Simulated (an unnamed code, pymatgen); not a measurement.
**What does ZnIrCl₆ look like in a diffractometer?**

Space group R-3 (no. 148), a = 6.1063 Å, c = 16.2901 Å.

| site | atom | x | y | z |
| --- | --- | --- | --- | --- |
| 3a | Ir | 0 | 0 | 0 |
| 3b | Zn | 1/3 | 2/3 | 1/6 |
| 18f | Cl | 0.9829 | 0.6491 | 0.2516 |

A made-up structure: cell and coordinates come from a PBE relaxation of a made-up starting structure.

Q: Which lines appear with neutrons of λ = 1.594 Å (absorption by Ir left out) between 0° and 45°, and how strong are they (all lines; isotropic B of 0.23 Å² (Ir), 0.32 Å² (Zn) and 0.38 Å² (Cl))?

| 2θ (°) | d (Å) | I | hkl |
| --- | --- | --- | --- |
| 16.880 | 5.4300 | 1.3 | 003 |
| 18.234 | 5.0298 | 4.8 | 101 |
| 20.703 | 4.4354 | 18.8 | 012 |
| 28.601 | 3.2266 | 6.3 | 104 |
| 30.264 | 3.0532 | 3.9 | 110 |
| 33.396 | 2.7739 | 0.1 | 015 |
| 34.141 | 2.7150 | 12.0 | 006 |
| 34.852 | 2.6613 | 100.0 | 113 |
| 35.561 | 2.6100 | 0.0 | 021 |
| 36.952 | 2.5149 | 3.0 | 202 |
| 42.124 | 2.2177 | 5.6 | 024 |
| 43.946 | 2.1300 | 0.0 | 107 |

The strongest lines are 113 at 34.85°, 012 at 20.70° and 006 at 34.14°. Calculated with pymatgen: kinematic powder neutron diffraction, constant wavelength, bound coherent scattering lengths of natural elements, Lorentz factor 1/(sin² θ cos θ), nuclear scattering alone. In this Laue class inequivalent planes fall at the same angle; a line is named by one strong member, which may differ between radiations.

Wall times of the underlying runs (ZnIrCl6), all on 4 threads of Intel Xeon Platinum 8581C at 2.10GHz (Emerald Rapids), shared host:

| program | run | level | atoms | k-mesh | cutoff | wall time |
| --- | --- | --- | --- | --- | --- | --- |
| pymatgen | neutron powder pattern | – | – | – | – | 1.2 s |
| unnamed code | cell relaxation | PBE | 8 | 5×5×5 | 420 eV | 13 s |

[A formula made up here can match a known compound.]
